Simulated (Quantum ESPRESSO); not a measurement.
# Simulated XPS, UPS and emission spectra of MnO2

What would valence photoemission of MnO2 look like, and what sets its shape?

Main program and level: Quantum ESPRESSO 7.5; DFT, PBE, plane waves, ultrasoft GBRV pseudopotentials, scalar-relativistic, in the first sound run; inputs show where later runs differ.

## 1. Set-up

The structure is tetragonal, space group P4_2/mnm (No. 136). Conventional cell: a = 4.398 Å, b = 4.398 Å, c = 2.873 Å, α = 90.00°, β = 90.00°, γ = 90.00°. Nearest to Mn lie 6 O at 1.88 to 1.90 Å. O has 3 Mn at 1.88 to 1.90 Å nearest. Farther neighbours and most contacts between anions are not listed.

## 2. The base run: self-consistent run

First the self-consistent run; potential, DOS and bands follow from it in later steps.

scf.in

```
&control
  calculation = 'scf'
  prefix = 'pes'
  outdir = './tmp'
  pseudo_dir = './pp'
  tprnfor = .true.
  tstress = .true.
/
&system
  ibrav = 0
  nat = 6
  ntyp = 2
  ecutwfc = 40.0
  ecutrho = 200.0
  occupations = 'smearing'
  nbnd = 45
  smearing = 'fd'
  degauss = 0.00147
  nspin = 2
  starting_magnetization(1) = 0.267
/
&electrons
  conv_thr = 3.6e-08
  mixing_beta = 0.3
  electron_maxstep = 120
/
ATOMIC_SPECIES
Mn 54.9380 mn_pbe_v1.5.uspp.F.UPF
O 15.9990 o_pbe_v1.2.uspp.F.UPF
CELL_PARAMETERS angstrom
 4.398300000 0.000000000 0.000000000
 0.000000000 4.398300000 0.000000000
 0.000000000 0.000000000 2.873000000
ATOMIC_POSITIONS crystal
Mn 0.500000000 0.500000000 0.500000000
Mn 0.000000000 0.000000000 0.000000000
O 0.805150000 0.194850000 0.500000000
O 0.694850000 0.694850000 0.000000000
O 0.194850000 0.805150000 0.500000000
O 0.305150000 0.305150000 0.000000000
K_POINTS automatic
6 6 8 0 0 0
```

Command:

```sh
$ OMP_NUM_THREADS=1 mpirun -n 4 pw.x -nk 4 -in scf.in > scf.out
```

The program printed:

```text
Program PWSCF v.7.5 starts

     This program is part of the open-source Quantum ESPRESSO suite
     for quantum simulation of materials; please cite
         "P. Giannozzi et al., J. Phys.:Condens. Matter 21 395502 (2009);
         "P. Giannozzi et al., J. Phys.:Condens. Matter 29 465901 (2017);
         "P. Giannozzi et al., J. Chem. Phys. 152 154105 (2020);
          URL
     in publications or presentations arising from this work. More details at

     Parallel version (MPI & OpenMP), running on       4 processor cores
     Number of MPI processes:                 4
     Threads/MPI process:                     1

     MPI processes distributed on     1 nodes
     607239 MiB available memory on the printing compute node when the environment starts

     Current dimensions of program PWSCF are:
     Max number of different atomic species (ntypx) = 10
     Max number of k-points (npk) =  40000
     Max angular momentum in pseudopotentials (lmaxx) =  4
     Message from routine setup:
     using ibrav=0 with symmetry is DISCOURAGED, use correct ibrav instead

     K-points division:     npool     =       4
     Subspace diagonalization in iterative solution of the eigenvalue problem:
     a serial algorithm will be used

     G-vector sticks info
     --------------------
     sticks:   dense  smooth     PW     G-vecs:    dense   smooth      PW
     Sum        1101     877    277                17973    12801    2281

     Using Slab Decomposition

     bravais-lattice index     =            0
     lattice parameter (alat)  =       8.3116  a.u.
     unit-cell volume          =     375.0610 (a.u.)^3
     number of atoms/cell      =            6
     number of atomic types    =            2
     number of electrons       =        54.00
     number of Kohn-Sham states=           45
     kinetic-energy cutoff     =      40.0000  Ry
     charge density cutoff     =     200.0000  Ry
     scf convergence threshold =      3.6E-08
     mixing beta               =       0.3000
     number of iterations used =            8  plain     mixing
     Exchange-correlation= SLA  PW   PBE  PBE
                           (   1   4   3   4   0   0   0)

     celldm(1)=   8.311582  celldm(2)=   0.000000  celldm(3)=   0.000000
     celldm(4)=   0.000000  celldm(5)=   0.000000  celldm(6)=   0.000000

     crystal axes: (cart. coord. in units of alat)
               a(1) = (   1.000000   0.000000   0.000000 )
               a(2) = (   0.000000   1.000000   0.000000 )
               a(3) = (   0.000000   0.000000   0.653207 )

     reciprocal axes: (cart. coord. in units 2 pi/alat)
               b(1) = (  1.000000  0.000000  0.000000 )
               b(2) = (  0.000000  1.000000  0.000000 )
               b(3) = (  0.000000  0.000000  1.530908 )

     PseudoPot. # 1 for Mn read from file:
     ./pp/mn_pbe_v1.5.uspp.F.UPF
     Pseudo is Ultrasoft + core correction, Zval = 15.0
     Generated by new atomic code, or converted to UPF format
     Using radial grid of  859 points,  6 beta functions with:
                l(1) =   0
                l(2) =   0
                l(3) =   1
                l(4) =   1
                l(5) =   2
                l(6) =   2
     Q(r) pseudized with  8 coefficients,  rinner =    0.950   0.950   0.950
                                                       0.950   0.950

     PseudoPot. # 2 for O  read from file:
     ./pp/o_pbe_v1.2.uspp.F.UPF
     Pseudo is Ultrasoft + core correction, Zval =  6.0
     Generated by new atomic code, or converted to UPF format
     Using radial grid of  737 points,  5 beta functions with:
                l(1) =   0
                l(2) =   0
                l(3) =   1
                l(4) =   1
                l(5) =   2
     Q(r) pseudized with  8 coefficients,  rinner =    0.900   0.900   0.900
                                                       0.900   0.900

     atomic species   valence    mass     pseudopotential
     Mn               15.00    54.93800     Mn( 1.00)
     O                 6.00    15.99900     O ( 1.00)

     Starting magnetic structure
     atomic species   magnetization
     Mn              0.267
     O               0.000

     16 Sym. Ops., with inversion, found ( 8 have fractional translation)

   Cartesian axes

     site n.     atom                  positions (alat units)
         1        Mn     tau(   1) = (   0.5000000   0.5000000   0.3266035  )
         2        Mn     tau(   2) = (   0.0000000   0.0000000   0.0000000  )
         3        O      tau(   3) = (   0.8051500   0.1948500   0.3266035  )
         4        O      tau(   4) = (   0.6948500   0.6948500   0.0000000  )
         5        O      tau(   5) = (   0.1948500   0.8051500   0.3266035  )
         6        O      tau(   6) = (   0.3051500   0.3051500   0.0000000  )

     number of k points=    50  Fermi-Dirac smearing, width (Ry)=  0.0015
                       cart. coord. in units 2pi/alat
        k(    1) = (   0.0000000   0.0000000   0.0000000), wk =   0.0034722
        k(    2) = (   0.0000000   0.0000000   0.1913636), wk =   0.0069444
        k(    3) = (   0.0000000   0.0000000   0.3827271), wk =   0.0069444
        k(    4) = (   0.0000000   0.0000000   0.5740907), wk =   0.0069444
        k(    5) = (   0.0000000   0.0000000  -0.7654542), wk =   0.0034722
        k(    6) = (   0.0000000   0.1666667   0.0000000), wk =   0.0138889
        k(    7) = (   0.0000000   0.1666667   0.1913636), wk =   0.0277778
        k(    8) = (   0.0000000   0.1666667   0.3827271), wk =   0.0277778
        k(    9) = (   0.0000000   0.1666667   0.5740907), wk =   0.0277778
        k(   10) = (   0.0000000   0.1666667  -0.7654542), wk =   0.0138889
        k(   11) = (   0.0000000   0.3333333   0.0000000), wk =   0.0138889
        k(   12) = (   0.0000000   0.3333333   0.1913636), wk =   0.0277778
        k(   13) = (   0.0000000   0.3333333   0.3827271), wk =   0.0277778
        k(   14) = (   0.0000000   0.3333333   0.5740907), wk =   0.0277778
        k(   15) = (   0.0000000   0.3333333  -0.7654542), wk =   0.0138889
        k(   16) = (   0.0000000  -0.5000000   0.0000000), wk =   0.0069444
[...]
k(   43) = (   0.3333333  -0.5000000   0.3827271), wk =   0.0277778
        k(   44) = (   0.3333333  -0.5000000   0.5740907), wk =   0.0277778
        k(   45) = (   0.3333333  -0.5000000  -0.7654542), wk =   0.0138889
        k(   46) = (  -0.5000000  -0.5000000   0.0000000), wk =   0.0034722
        k(   47) = (  -0.5000000  -0.5000000   0.1913636), wk =   0.0069444
[...]
total cpu time spent up to now is        4.4 secs

     total energy              =    -550.58040829 Ry
     estimated scf accuracy    <       4.72387371 Ry

     total magnetization       =     6.00 Bohr mag/cell
     absolute magnetization    =     6.17 Bohr mag/cell

     iteration #  2     ecut=    40.00 Ry     beta= 0.30
     Davidson diagonalization with overlap
     ethr =  8.75E-03,  avg # of iterations =  1.7

     total cpu time spent up to now is        6.7 secs

     total energy              =    -551.01080094 Ry
     estimated scf accuracy    <       3.70971145 Ry

     total magnetization       =     4.89 Bohr mag/cell
     absolute magnetization    =     5.19 Bohr mag/cell

     iteration #  3     ecut=    40.00 Ry     beta= 0.30
     Davidson diagonalization with overlap
     ethr =  6.87E-03,  avg # of iterations =  1.1

     total cpu time spent up to now is        8.8 secs

     total energy              =    -551.64253630 Ry
     estimated scf accuracy    <       0.61401785 Ry

     total magnetization       =     6.00 Bohr mag/cell
     absolute magnetization    =     6.33 Bohr mag/cell

     iteration #  4     ecut=    40.00 Ry     beta= 0.30
     Davidson diagonalization with overlap
     ethr =  1.14E-03,  avg # of iterations =  1.3

     total cpu time spent up to now is       11.0 secs

     total energy              =    -551.74282642 Ry
     estimated scf accuracy    <       0.06246206 Ry

     total magnetization       =     6.00 Bohr mag/cell
     absolute magnetization    =     6.31 Bohr mag/cell

     iteration #  5     ecut=    40.00 Ry     beta= 0.30
     Davidson diagonalization with overlap
     ethr =  1.16E-04,  avg # of iterations =  1.7

     negative rho (up, down):  0.000E+00 2.164E-04

     total cpu time spent up to now is       13.2 secs

     total energy              =    -551.75279015 Ry
     estimated scf accuracy    <       0.00808522 Ry

     total magnetization       =     6.00 Bohr mag/cell
     absolute magnetization    =     6.28 Bohr mag/cell

     iteration #  6     ecut=    40.00 Ry     beta= 0.30
     Davidson diagonalization with overlap
     ethr =  1.50E-05,  avg # of iterations =  3.3

     negative rho (up, down):  0.000E+00 1.456E-04

     total cpu time spent up to now is       16.0 secs

     total energy              =    -551.75531408 Ry
     estimated scf accuracy    <       0.01996080 Ry

     total magnetization       =     6.00 Bohr mag/cell
     absolute magnetization    =     6.24 Bohr mag/cell

     iteration #  7     ecut=    40.00 Ry     beta= 0.30
     Davidson diagonalization with overlap
     ethr =  1.50E-05,  avg # of iterations =  1.0

     negative rho (up, down):  0.000E+00 3.999E-05

     total cpu time spent up to now is       18.1 secs

     total energy              =    -551.75580116 Ry
     estimated scf accuracy    <       0.00274336 Ry

     total magnetization       =     6.00 Bohr mag/cell
     absolute magnetization    =     6.23 Bohr mag/cell

     iteration #  8     ecut=    40.00 Ry     beta= 0.30
     Davidson diagonalization with overlap
     ethr =  5.08E-06,  avg # of iterations =  1.3

     total cpu time spent up to now is       20.2 secs

     total energy              =    -551.75610829 Ry
     estimated scf accuracy    <       0.00006121 Ry

     total magnetization       =     6.00 Bohr mag/cell
     absolute magnetization    =     6.21 Bohr mag/cell

     iteration #  9     ecut=    40.00 Ry     beta= 0.30
     Davidson diagonalization with overlap
     ethr =  1.13E-07,  avg # of iterations =  1.6

     total cpu time spent up to now is       22.6 secs

     total energy              =    -551.75610072 Ry
     estimated scf accuracy    <       0.00016927 Ry

     total magnetization       =     6.00 Bohr mag/cell
     absolute magnetization    =     6.20 Bohr mag/cell

     iteration # 10     ecut=    40.00 Ry     beta= 0.30
     Davidson diagonalization with overlap
     ethr =  1.13E-07,  avg # of iterations =  1.5

     total cpu time spent up to now is       24.9 secs

     total energy              =    -551.75611812 Ry
     estimated scf accuracy    <       0.00001442 Ry

     total magnetization       =     6.00 Bohr mag/cell
     absolute magnetization    =     6.20 Bohr mag/cell

     iteration # 11     ecut=    40.00 Ry     beta= 0.30
     Davidson diagonalization with overlap
     ethr =  2.67E-08,  avg # of iterations =  1.0

     total cpu time spent up to now is       27.0 secs

     total energy              =    -551.75612005 Ry
     estimated scf accuracy    <       0.00000152 Ry

     total magnetization       =     6.00 Bohr mag/cell
     absolute magnetization    =     6.20 Bohr mag/cell

     iteration # 12     ecut=    40.00 Ry     beta= 0.30
     Davidson diagonalization with overlap
     ethr =  2.81E-09,  avg # of iterations =  1.5

     total cpu time spent up to now is       29.2 secs

     total energy              =    -551.75612086 Ry
     estimated scf accuracy    <       0.00000011 Ry

     total magnetization       =     6.00 Bohr mag/cell
     absolute magnetization    =     6.19 Bohr mag/cell

     iteration # 13     ecut=    40.00 Ry     beta= 0.30
     Davidson diagonalization with overlap
     ethr =  2.01E-10,  avg # of iterations =  1.4

     Magnetic moment per site  (integrated on atomic sphere of radius R)
     atom   1 (R=0.176)  charge= 11.6470  magn=  2.3998
     atom   2 (R=0.176)  charge= 11.6470  magn=  2.3998
     atom   3 (R=0.176)  charge=  5.2220  magn=  0.0941
     atom   4 (R=0.176)  charge=  5.2220  magn=  0.0941
     atom   5 (R=0.176)  charge=  5.2220  magn=  0.0941
     atom   6 (R=0.176)  charge=  5.2220  magn=  0.0941

     total cpu time spent up to now is       31.5 secs

     End of self-consistent calculation

     Number of k-points >= 100: set verbosity='high' to print the bands.

     the Fermi energy is    10.8853 ev

!    total energy              =    -551.75612148 Ry
     estimated scf accuracy    <          1.1E-09 Ry
     smearing contrib. (-TS)   =      -0.00002227 Ry
     internal energy E=F+TS    =    -551.75609921 Ry

     The total energy is F=E-TS. E is the sum of the following terms:
     one-electron contribution =    -262.70343291 Ry
     hartree contribution      =     159.03297697 Ry
     xc contribution           =     -82.21261076 Ry
     ewald contribution        =    -365.87303251 Ry

     total magnetization       =     6.00 Bohr mag/cell
     absolute magnetization    =     6.19 Bohr mag/cell

     convergence has been achieved in  13 iterations

     Forces acting on atoms (cartesian axes, Ry/au):

     atom    1 type  1   force =     0.00000000    0.00000000   -0.00000000
     atom    2 type  1   force =     0.00000000    0.00000000   -0.00000000
     atom    3 type  2   force =    -0.00098160    0.00098160    0.00000000
     atom    4 type  2   force =     0.00098160    0.00098160    0.00000000
     atom    5 type  2   force =     0.00098160   -0.00098160   -0.00000000
     atom    6 type  2   force =    -0.00098160   -0.00098160   -0.00000000

     Total force =     0.002776     Total SCF correction =     0.000001

     Computing stress (Cartesian axis) and pressure

          total   stress  (Ry/bohr**3)                   (kbar)     P=       65.60
   0.00048026   0.00000000   0.00000000           70.65        0.00        0.00
   0.00000000   0.00048026   0.00000000            0.00       70.65        0.00
   0.00000000   0.00000000   0.00037729            0.00        0.00       55.50

     XML data file, charge density, pseudopotentials, collected wavefunctions

     Called by init_run:

     Called by electrons:

     Called by c_bands:

     Called by *egterg:

     Called by h_psi:
                                        0.00s GPU  (     965 calls)

     General routines

     Parallel routines

=------------------------------------------------------------------------------=
   JOB DONE.
=------------------------------------------------------------------------------=
```

It took 34 s on 4 MPI ranks of Arm Neoverse V2, shared host.

This step gave:

| Property | Result |
| --- | --- |
| free energy | -7507.0245 eV |
| Fermi energy | 10.89 eV |
| pressure | 6.56 GPa |
| absolute magnetization | 6.19 μB |
| magnetization | 6 μB |
| site moments | 2.400, 2.400, 0.0941, 0.0941, 0.0941, 0.0941 μB |

The cell carries a net spin moment of 6.00 μB and an absolute one of 6.19 μB.

(Part 1 of 28 ends here.)

[Logs are printed without paths, hosts, clocks, repeated set-up lines and the standing remarks that a program may print on its own settings, such as how far it seeks lower states.]

[Hosts, paths, dates, database ids (printed as entryN), source tags and the programs' standing remarks are cut or masked in the printed files.]

[Maps of the electrostatic potential energy from the unnamed code leave out the sawtooth potential of an applied field or a dipole correction, so their vacuum need not be flat; work functions include it.]

[Peak lists hold at most the 14 tallest peaks of each spectrum; further lines can be left out.]
